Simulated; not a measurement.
# VSi2As4 bilayer (AB) in a perpendicular field

What dipole does a perpendicular field induce in the VSi2As4 bilayer (AB)? A positive field points along +c.

Program: an electronic-structure code. Level of theory: plane-wave DFT, PBE-D3(BJ), built-in PAW, in the first sound run; inputs show where later runs differ. Results are calculated unless marked as measured.

This is a report of a sequence of runs, with most program output left out.

## (1) Set-up

The cell holds 14 atoms: 8 As, 4 Si and 2 V. Its edges and angles: a = 3.630 Å, b = 3.630 Å, c = 72.557 Å, α = 90.0°, β = 90.0°, γ = 120.0°. Regions: layer 1: VSi2As4, 7 atoms (4 As, 2 Si and 1 V); layer 2: VSi2As4, 7 atoms (4 As, 2 Si and 1 V). Vacuum lies along c.

## (2) Relaxing the slab

The starting cell is a guess, so the in-plane lattice and the atoms are relaxed first, with the slab cut off from its images along the normal.

The input, input.yaml:

```yaml
crystal:
  lattice:
    - [3.63, 0.0, 0.0]
    - [-1.815, 3.1436722157, 0.0]
    - [0.0, 0.0, 72.5574047019]
  atoms:
    - { symbol: As, position: [0.0, 0.0, 0.3569587433] }
    - { symbol: Si, position: [0.3333333333, 0.6666666667, 0.3674603749] }
    - { symbol: As, position: [0.3333333333, 0.6666666667, 0.3981946605] }
    - { symbol: V, position: [0.0, 0.0, 0.4181427285], spin: 1.0 }
    - { symbol: As, position: [0.3333333333, 0.6666666667, 0.4380907966] }
    - { symbol: Si, position: [0.3333333333, 0.6666666667, 0.4688250822] }
    - { symbol: As, position: [0.0, 0.0, 0.4793267137] }
    - { symbol: As, position: [0.3333333333, 0.6666666667, 0.5206732863] }
    - { symbol: Si, position: [0.6666666667, 0.3333333333, 0.5311749178] }
    - { symbol: As, position: [0.6666666667, 0.3333333333, 0.5619092034] }
    - { symbol: V, position: [0.3333333333, 0.6666666667, 0.5818572715], spin: -1.0 }
    - { symbol: As, position: [0.6666666667, 0.3333333333, 0.6018053395] }
    - { symbol: Si, position: [0.6666666667, 0.3333333333, 0.6325396251] }
    - { symbol: As, position: [0.3333333333, 0.6666666667, 0.6430412567] }
  periodic: [true, true, false]
magnetization:
  spin_polarized: true
kpoints:
  mp_grid: { grid: [12, 12, 1] }
hamiltonian:
  xc: pbe
  dispersion: d3bj
scf:
  occupations: { method: fermi_dirac, width: 0.05 }
  convergence: { dr2_threshold: 1.0e-09 }
relax:
  f_tol: 0.004
  max_steps: 90
  cell: {}
output:
  write_potential: true
  write_density: true
  volumetric_format: npy
```

Run with:

```
dft run input.yaml --threads 4 --pin off --max-ram 12288MiB --backend cpu --events-out ev --progress --plain --runs-dir out
```

Run time: 26 min. Hardware: 4 threads of Arm Neoverse V1, shared host; peak memory 3.4 GiB; 1.7 h of CPU time.

Relaxation path:

```
step  energy less that of the first step (eV)  largest force component (eV/Å)  volume (Å³)
   1                                   0.0000                          3.1819       827.99
   2                                  -2.1161                          1.2891       823.58
   3                                  -2.4875                          0.3657       814.51
   4                                  -2.6492                          0.1714       814.85
   5                                  -2.7302                          0.0651       811.68
   6                                  -2.7456                          0.0388       805.44
   7                                  -2.7472                          0.0523       807.15
   8                                  -2.7477                          0.0116       806.65
   9                                  -2.7477                          0.0032       806.61
 10*                                  -2.7467                          0.0031       806.61
```

Relaxation steps marked * repeat the geometry before them on a plane-wave basis chosen anew for their cell, so energy and pressure can jump there.

Forces are held to the 6 operations that the run works with; a distortion that breaks them can't arise in this run.

```
cell as run  before  after  change
      a (Å)   3.630  3.583  -1.3 %
      b (Å)   3.630  3.583  -1.3 %
```

The atoms that moved most (Å, along periodic axes as changes of fractional coordinates times the final cell, across vacuum about the mean position):

```
atom     dx     dy      dz  length
As14  0.000  0.000   0.922   0.922
 As1  0.000  0.000  -0.922   0.922
Si13  0.000  0.000   0.561   0.561
 Si2  0.000  0.000  -0.561   0.561
As10  0.000  0.000   0.472   0.472
 As5  0.000  0.000  -0.472   0.472
 V11  0.000  0.000   0.456   0.456
  V4  0.000  0.000  -0.455   0.455
```

The relaxed structure:

```cif
data_structure
_symmetry_space_group_name_H-M 'P 1'
_symmetry_Int_Tables_number 1
_cell_length_a 3.5828
_cell_length_b 3.5828
_cell_length_c 72.5574
_cell_angle_alpha 90.000
_cell_angle_beta 90.000
_cell_angle_gamma 120.000
_cell_volume 806.61
loop_
_atom_site_label
_atom_site_type_symbol
_atom_site_fract_x
_atom_site_fract_y
_atom_site_fract_z
_atom_site_occupancy
As1 As 0.00000 0.00000 0.34425 1
Si2 Si 0.33333 0.66667 0.35973 1
As3 As 0.33333 0.66667 0.39208 1
V4 V 0.00000 0.00000 0.41187 1
As5 As 0.33333 0.66667 0.43159 1
Si6 Si 0.33333 0.66667 0.46390 1
As7 As 0.00000 0.00000 0.47938 1
As8 As 0.33333 0.66667 0.52063 1
Si9 Si 0.66667 0.33333 0.53608 1
As10 As 0.66667 0.33333 0.56841 1
V11 V 0.33333 0.66667 0.58814 1
As12 As 0.66667 0.33333 0.60792 1
Si13 Si 0.66667 0.33333 0.64027 1
As14 As 0.33333 0.66667 0.65575 1
```

Numbers from this step:

```
energy at zero smearing : -47223.9753 eV
total moment            : 0.007871 μB
```

Site moment by atom:

```
atom  site moment (μB)
 As1             0.000
 Si2             0.008
 As3            -0.040
  V4             0.828
 As5            -0.040
 Si6             0.008
 As7             0.000
 As8             0.001
 Si9            -0.008
As10             0.040
 V11            -0.822
As12             0.040
Si13            -0.008
As14             0.000
```

The lattice constant a goes from 3.630 to 3.583 Å.

## (3) Atoms held, field 0

A sawtooth potential applies the field, turning back in the middle of the vacuum. With the dipole correction the typed value is the field outside the slab. The induced dipole is small, so the SCF threshold is tight.

The cell differs from the one that the last finished run ended in (c 72.557 → 40.602 Å).

The input, input.yaml:

```yaml
crystal:
  lattice:
    - [3.5828257926, 0.0, 0.0]
    - [-1.7914128963, 3.1028181537, 0.0]
    - [0.0, 0.0, 40.6016905031]
  atoms:
    - { symbol: As, position: [0.0, 0.0, 0.2216656471] }
    - { symbol: Si, position: [0.3333333333, 0.6666666667, 0.2493311126], spin: 0.01 }
    - { symbol: As, position: [0.3333333333, 0.6666666667, 0.3071319716], spin: -0.04 }
    - { symbol: V, position: [0.0, 0.0, 0.3425078795], spin: 0.83 }
    - { symbol: As, position: [0.3333333333, 0.6666666667, 0.3777406344], spin: -0.04 }
    - { symbol: Si, position: [0.3333333333, 0.6666666667, 0.4354848667], spin: 0.01 }
    - { symbol: As, position: [0.0, 0.0, 0.4631447432] }
    - { symbol: As, position: [0.3333333333, 0.6666666667, 0.536872606] }
    - { symbol: Si, position: [0.6666666667, 0.3333333333, 0.5644671067], spin: -0.01 }
    - { symbol: As, position: [0.6666666667, 0.3333333333, 0.6222583046], spin: 0.04 }
    - { symbol: V, position: [0.3333333333, 0.6666666667, 0.6575035299], spin: -0.82 }
    - { symbol: As, position: [0.6666666667, 0.3333333333, 0.6928624748], spin: 0.04 }
    - { symbol: Si, position: [0.6666666667, 0.3333333333, 0.7506675252], spin: -0.01 }
    - { symbol: As, position: [0.3333333333, 0.6666666667, 0.7783343529] }
magnetization:
  spin_polarized: true
kpoints:
  mp_grid: { grid: [18, 18, 1] }
  band_path:
    path: [[0, 0, 0], [0.5, 0, 0], [0.33333333, 0.33333333, 0], [0, 0, 0]]
    npoints: 16
hamiltonian:
  xc: pbe
  dispersion: d3bj
scf:
  occupations: { method: fermi_dirac, width: 0.05 }
  convergence: { dr2_threshold: 1.0e-10 }
efield:
  axis: 3
  dipole_correction: true
  ramp_position: 0.97
  ramp_width: 0.06
  amplitude: 0
output:
  dos: { projected: true, e_range: [-6, 5] }
  bader: true
  write_potential: true
  write_density: true
  volumetric_format: npy
  elf: true
```

The job ended after 5.8 min (4 threads; peak memory 3.6 GiB).

Numbers from this step:

```
energy at zero smearing   : -47223.9782 eV
total moment              : 0.007896 μB
work function, upper face : 4.968 eV
dipole along the normal   : -4.90e-4 e·Å
```

The electron's electrostatic potential energy less the Fermi level oscillates, so the rows of the table below give means over windows of 4.23 Å about each position, cut where the curve ends. Its maxima inside the range that stand out by 2 % of the span (Å: eV): 11.8: -1.34, 15.9: -1.37, 20.3: 0.467, 24.7: -1.36, 28.8: -1.33. Its minima: 9.6: -5.31, 14.0: -5.14, 18.2: -5.39, 22.4: -5.37, 26.6: -5.13, 31.0: -5.31.

Running mean over a fixed 2.7 Å (it still follows the layers) of the planar mean; the ramp of the sawtooth is left out. Electron's electrostatic potential energy less the Fermi level against z; means over each step:

```
z (Å)  electron's electrostatic potential energy less the Fermi level (eV)
 5.64                                                                 4.55
 9.87                                                                -2.85
14.10                                                                -3.46
18.33                                                                -2.88
22.56                                                                -3.00
26.79                                                                -3.44
31.02                                                                -2.59
35.25                                                                 4.71
```

The density of states has structure finer than the step of the table below, so its rows give means over 0.25 eV, whole bins alone (the curve runs from -6 to 1.99 eV). Peaks (eV: height): total -3.960: 15.6, -2.720: 15.6, -1.860: 23.4, -1.340: 16.1, -1.260: 16.3, -0.930: 22.0, 1.860: 18.9; up -3.960: 7.67, -2.720: 7.57, -1.860: 11.7, -1.340: 8.24, -1.260: 7.85, -0.930: 12.8, 1.860: 9.09; down -2.720: 8.06, -1.860: 11.6, -1.370: 7.93, -1.260: 8.50, -0.930: 9.15, 1.800: 9.31, 1.860: 9.80.

Table of density of states by energy, zero at the Fermi level; means over each step; values in states/eV a cell:

```
energy (eV)  total     up   down
      -5.75   1.00  0.501  0.500
      -5.50   2.52   1.26   1.26
      -5.25  0.638  0.319  0.319
      -5.00   3.52   1.75   1.77
      -4.75   9.53   4.69   4.84
      -4.50   5.32   2.74   2.58
      -4.25   6.10   3.07   3.03
      -4.00   8.24   4.15   4.09
      -3.75   7.54   3.76   3.78
      -3.50   5.41   2.71   2.70
      -3.25   7.67   3.88   3.79
      -3.00   6.02   3.04   2.98
      -2.75   10.8   5.32   5.44
      -2.50   11.0   5.52   5.51
      -2.25   10.8   5.37   5.42
      -2.00   9.50   4.76   4.74
      -1.75   10.6   5.18   5.37
      -1.50   11.3   5.68   5.66
      -1.25   13.9   6.93   6.99
      -1.00   13.6   6.91   6.67
      -0.75   7.39   3.70   3.68
      -0.50   7.66   3.82   3.84
      -0.25   3.36   1.67   1.69
       0.00   1.69  0.764  0.928
       0.25   2.70   1.35   1.35
       0.50   4.49   2.33   2.17
       0.75   4.57   2.47   2.10
       1.00   4.35   2.24   2.11
       1.25   3.82   1.82   2.00
       1.50   6.12   3.00   3.11
       1.75   14.0   7.03   7.00
```

Projected DOS per atom over height of the atomic layer and energy from the Fermi level. Layers: As Si As V As Si As As Si As V As Si As from below.

Values in states/eV, 22 rows by 14 columns, each cell a mean:
```
0.57 0.59 0.51 3.29 0.46 0.49 0.42 0.45 0.51 0.46 3.33 0.51 0.61 0.59
0.18 0.22 0.23 1.50 0.25 0.41 0.32 0.24 0.33 0.24 1.42 0.22 0.20 0.17
0.05 0.04 0.15 1.01 0.15 0.05 0.06 0.06 0.05 0.15 1.05 0.15 0.04 0.05
0.06 0.07 0.09 1.90 0.10 0.08 0.07 0.07 0.07 0.09 1.86 0.09 0.06 0.06
0.03 0.05 0.05 1.53 0.05 0.05 0.03 0.04 0.05 0.05 1.50 0.05 0.05 0.03
0.03 0.03 0.03 0.64 0.04 0.03 0.05 0.05 0.03 0.05 0.67 0.03 0.03 0.03
0.13 0.06 0.22 1.78 0.22 0.05 0.12 0.13 0.06 0.23 1.80 0.23 0.07 0.14
0.37 0.16 0.63 1.46 0.66 0.16 0.50 0.53 0.17 0.68 1.45 0.63 0.16 0.39
0.82 0.23 1.34 1.77 1.21 0.27 0.79 0.81 0.27 1.19 1.82 1.34 0.23 0.84
1.02 0.33 1.05 1.54 1.04 0.32 0.69 0.72 0.32 1.07 1.51 1.03 0.33 0.98
1.12 0.48 0.75 0.88 0.74 0.44 0.83 0.81 0.44 0.73 0.83 0.75 0.49 1.17
0.98 0.53 0.73 0.57 0.70 0.53 0.95 0.89 0.51 0.69 0.56 0.75 0.51 0.96
0.94 0.67 0.87 0.58 0.96 0.60 0.93 0.93 0.66 0.96 0.63 0.89 0.70 0.93
0.61 0.45 0.56 0.43 0.60 0.46 0.66 0.66 0.44 0.57 0.41 0.51 0.43 0.59
0.58 0.43 0.54 0.38 0.56 0.42 0.65 0.64 0.42 0.55 0.38 0.55 0.42 0.58
0.45 0.38 0.50 0.31 0.53 0.40 0.49 0.48 0.40 0.57 0.33 0.51 0.41 0.47
0.53 0.54 0.73 0.37 0.60 0.44 0.60 0.60 0.44 0.60 0.36 0.70 0.51 0.50
0.30 0.35 0.64 0.30 0.66 0.38 0.34 0.34 0.37 0.66 0.30 0.65 0.36 0.30
0.49 0.60 0.65 0.22 0.73 0.67 0.60 0.61 0.67 0.72 0.22 0.67 0.61 0.50
0.15 0.13 0.10 0.03 0.14 0.22 0.22 0.22 0.21 0.13 0.02 0.09 0.12 0.14
0.20 0.18 0.12 0.02 0.08 0.13 0.21 0.20 0.13 0.08 0.02 0.12 0.17 0.19
0.11 0.10 0.04 0.01 0.03 0.08 0.10 0.10 0.08 0.03 0.01 0.04 0.10 0.11
```
Columns: height of the atomic layer (Å) from 9 to 31.6 (not evenly spaced); rows upwards: energy from the Fermi level (eV) from -5.96 to 1.96.

Projected DOS per atom, spin up over height of the atomic layer and energy from the Fermi level. Layers: As Si As V As Si As As Si As V As Si As from below.

Ten even steps from '0' (0.00 states/eV) to '9' (2.20 states/eV), each cell a mean:
```
11141110109011
00020000003000
00040000000000
00050000002000
00010000005000
00010000001000
00060000001000
00041011022100
10232011034301
20242011022102
21121011011112
21111122111112
21112122121212
11111111010101
10111011010101
00001011010101
11101111010111
00101000010100
11101111110111
00000000000000
00000000000000
00000000000000
```
Columns: height of the atomic layer (Å) from 9 to 31.6 (not evenly spaced); rows upwards: energy from the Fermi level (eV) from -5.96 to 1.96.

Projected DOS per atom, spin down over height of the atomic layer and energy from the Fermi level. Layers: As Si As V As Si As As Si As V As Si As from below.

Values in states/eV, 22 rows by 14 columns, each cell a mean:
```
0.29 0.31 0.20 2.23 0.18 0.24 0.20 0.24 0.27 0.29 1.12 0.32 0.30 0.30
0.08 0.12 0.07 0.87 0.09 0.23 0.16 0.13 0.15 0.16 0.62 0.16 0.09 0.10
0.00 0.00 0.00 0.02 0.00 0.01 0.01 0.05 0.04 0.15 1.03 0.15 0.04 0.05
0.03 0.02 0.01 0.62 0.02 0.03 0.03 0.03 0.04 0.07 1.24 0.07 0.04 0.03
0.03 0.05 0.04 1.21 0.04 0.05 0.03 0.00 0.00 0.01 0.29 0.01 0.00 0.00
0.02 0.02 0.02 0.33 0.03 0.02 0.02 0.03 0.01 0.02 0.34 0.01 0.01 0.01
0.05 0.02 0.11 0.27 0.11 0.01 0.05 0.08 0.04 0.11 1.53 0.11 0.05 0.09
0.20 0.07 0.41 0.56 0.44 0.08 0.27 0.23 0.09 0.23 0.86 0.21 0.08 0.18
0.43 0.11 0.80 0.91 0.72 0.13 0.41 0.40 0.14 0.49 0.90 0.54 0.12 0.40
0.49 0.17 0.44 0.52 0.45 0.17 0.33 0.37 0.15 0.60 1.01 0.60 0.16 0.51
0.56 0.24 0.36 0.31 0.34 0.22 0.42 0.40 0.22 0.39 0.54 0.39 0.24 0.58
0.49 0.26 0.38 0.24 0.36 0.27 0.48 0.44 0.26 0.33 0.33 0.37 0.26 0.49
0.47 0.34 0.44 0.26 0.49 0.30 0.46 0.47 0.32 0.47 0.35 0.44 0.35 0.47
0.30 0.22 0.27 0.17 0.29 0.22 0.32 0.33 0.23 0.29 0.25 0.27 0.22 0.30
0.29 0.21 0.27 0.16 0.28 0.21 0.32 0.32 0.21 0.28 0.22 0.27 0.21 0.29
0.23 0.19 0.29 0.15 0.30 0.20 0.25 0.23 0.20 0.24 0.17 0.22 0.20 0.23
0.26 0.27 0.35 0.15 0.28 0.22 0.29 0.31 0.22 0.33 0.21 0.37 0.26 0.25
0.15 0.18 0.32 0.14 0.33 0.19 0.17 0.17 0.18 0.33 0.16 0.32 0.18 0.15
0.25 0.30 0.30 0.08 0.34 0.34 0.31 0.30 0.33 0.39 0.14 0.36 0.31 0.25
0.07 0.06 0.04 0.01 0.06 0.10 0.10 0.11 0.11 0.07 0.01 0.05 0.06 0.07
0.10 0.09 0.06 0.01 0.04 0.06 0.10 0.10 0.06 0.04 0.01 0.06 0.09 0.10
0.05 0.05 0.02 0.00 0.01 0.04 0.05 0.05 0.04 0.01 0.00 0.02 0.05 0.05
```
Columns: height of the atomic layer (Å) from 9 to 31.6 (not evenly spaced); rows upwards: energy from the Fermi level (eV) from -5.96 to 1.96.

Deep bands are left out, so band numbers here count from the lowest band kept and differ from the log's. Electronic bands along the path, in eV, zero at the Fermi level; # counts the bands kept:

```
  point  up #20  up #21  up #22  up #23  down #20  down #21  down #22  down #23
      Γ   -0.11   -0.11    0.00    0.87     -0.11     -0.11      0.01      0.87
halfway   -0.81   -0.78   -0.45    0.44     -0.81     -0.78     -0.43      0.43
      M   -0.80   -0.63   -0.47   -0.07     -0.80     -0.62     -0.47     -0.07
halfway   -1.20   -1.04   -0.31    0.40     -1.20     -1.05     -0.31      0.41
      K   -0.98   -0.93   -0.04    0.30     -0.96     -0.95     -0.02      0.31
halfway   -0.93   -0.82   -0.48    0.42     -0.94     -0.83     -0.47      0.42
      Γ   -0.11   -0.11    0.00    0.87     -0.11     -0.11      0.01      0.87
```

Spin density in the ca plane at fractional y = 0.667, with atoms of Si and As and V within 0.2 Å of it.

Values in units of 1e-2 e/Å³, 5 rows by 16 columns, each cell a mean:
```
 0.0  0.0  0.0  0.0  0.0  0.0  0.0  0.0  0.0  0.0  0.0  0.5  3.8  0.6  0.0  0.0
 0.0  0.0  0.0  0.0  0.0  0.0  0.0  0.0  0.0  0.0 -0.3  0.0  2.6  0.0 -0.3  0.0
 0.0  0.0  0.0  0.0  0.0  0.0  0.0  0.1  0.1  0.4 -0.4 -0.7  0.2 -0.7 -0.4  0.4
 0.0  0.0  0.0  0.0  0.0  0.0  0.0  0.1  0.1  0.6  0.1 -0.3 -0.2 -0.3  0.0  0.6
 0.0  0.0  0.0  0.0  0.0  0.0  0.0  0.0  0.0  0.1 -0.5 -0.6  1.5 -0.5 -0.6  0.1
```
Columns run along c (16.0 Å, from fractional 0.04 to 0.43 of the cell), rows up along a (3.6 Å). Atoms in or near the plane, at fractional coordinates: Si at (0.25, 0.33), As at (0.31, 0.33), As at (0.38, 0.33).

ELF in the ca plane at fractional y = 0.667, with atoms of Si and As and V within 0.2 Å of it. It is the smooth field of the valence electrons, not physical close to the nuclei.

Ten even steps from '0' (0.00) to '9' (0.88), each cell a mean:
```
00000000000000024677666642111344210124431112
00000000000000025787665531001222100012210002
00000000000000013566667763223566411246653224
00000000000000001234578876666678742478766666
00000000000000000001366546987545643565457885
00000000000000000001243346996222543452237995
00000000000000000001354336996324643563247995
00000000000000000112478766776667743577666776
00000000000000002355678875445677631368765445
```
Columns run along c (16.0 Å, from fractional 0.04 to 0.43 of the cell), rows up along a (3.6 Å). Atoms in or near the plane, at fractional coordinates: Si at (0.25, 0.33), As at (0.31, 0.33), As at (0.38, 0.33).

Valence density in the ca plane at fractional y = 0.667, with atoms of Si and As and V within 0.2 Å of it. It is the smooth field of the valence electrons, not physical close to the nuclei.

Ten steps, logarithmic in the rise over the least value, from '0' (0 e/Å³) to '9' (24 e/Å³), each cell a mean:
```
11111000000111110011111111111110011111100000
11111000000111110011221111112110011111000000
11111000001111110011111111111110011111110000
22110000122221100001111222111100001122221000
12100001246642100000113566311000001246742100
11100001369962100000014788410000001269973100
11100001258852100000013787410000001258862100
22110000134432100000112444211000001234431000
11110000011221110001111111111100001122110000
```
Columns run along c (16.0 Å, from fractional 0.44 to 0.84 of the cell), rows up along a (3.6 Å). Atoms in or near the plane, at fractional coordinates: As at (0.54, 0.33), V at (0.66, 0.33), As at (0.78, 0.33).

The work function of the upper face is 4.97 eV.

## (4) Single point, field 0.1 V/Å

input.yaml, as its differences from that of step 3:

```diff
@@ -38,6 +38,4 @@
   ramp_width: 0.06
-  amplitude: 0
+  amplitude: 0.1
 output:
-  dos: { projected: true, e_range: [-6, 5] }
-  bader: true
   write_potential: true
@@ -45,2 +43 @@
   volumetric_format: npy
-  elf: true
```

The job ended after 5.1 min (4 threads; peak memory 3.6 GiB).

The dipole is 0.151 e·Å.

## (5) Single point, field -0.1 V/Å

input.yaml, as its differences from that of step 4:

```diff
@@ -38,3 +38,3 @@
   ramp_width: 0.06
-  amplitude: 0.1
+  amplitude: -0.1
 output:
```

Wall time 5.3 min (4 threads); peak memory 3.6 GiB.

The dipole is -0.152 e·Å.

## (6) Single point, field 0.2 V/Å

input.yaml, as its differences from that of step 5:

```diff
@@ -38,3 +38,3 @@
   ramp_width: 0.06
-  amplitude: -0.1
+  amplitude: 0.2
 output:
```

The job ended after 5.2 min (4 threads; peak memory 3.6 GiB).

The dipole is 0.302 e·Å.

## (7) Atoms held, field -0.2 V/Å

input.yaml, as its differences from that of step 6:

```diff
@@ -38,3 +38,3 @@
   ramp_width: 0.06
-  amplitude: 0.2
+  amplitude: -0.2
 output:
```

Run time: 5.2 min. Hardware: 4 threads; peak memory 3.6 GiB; 21 min of CPU time.

The dipole is -0.303 e·Å.

## (8) Atoms held, field 0.35 V/Å

input.yaml, as its differences from that of step 7:

```diff
@@ -36,6 +36,8 @@
   dipole_correction: true
-  ramp_position: 0.97
-  ramp_width: 0.06
-  amplitude: -0.2
+  ramp_position: 0.9582
+  ramp_width: 0.0835
+  amplitude: 0.35
 output:
+  dos: { projected: true, e_range: [-6, 5] }
+  bader: true
   write_potential: true
@@ -43 +45,2 @@
   volumetric_format: npy
+  elf: true
```

It took 6.1 min on 4 threads; peak memory 3.6 GiB; 24 min of CPU time.

The dipole is 0.529 e·Å.

(Part 1 of 2 ends here.)

[Logs are printed without paths, hosts, clocks, repeated set-up lines and the standing remarks that a program may print on its own settings, such as how far it seeks lower states.]

[Hosts, paths, dates, database ids (printed as entryN), source tags and the programs' standing remarks are cut or masked in the printed files.]

[Maps of the electrostatic potential energy from the program leave out the sawtooth potential of an applied field or a dipole correction, so their vacuum need not be flat; planar profiles and work functions include it.]

[The density of states shown here was stored with 400 of the rows of the run's finer table, so its peaks can read low, often by over a quarter, or be missed, and its means over a window can be off by a tenth or more.]
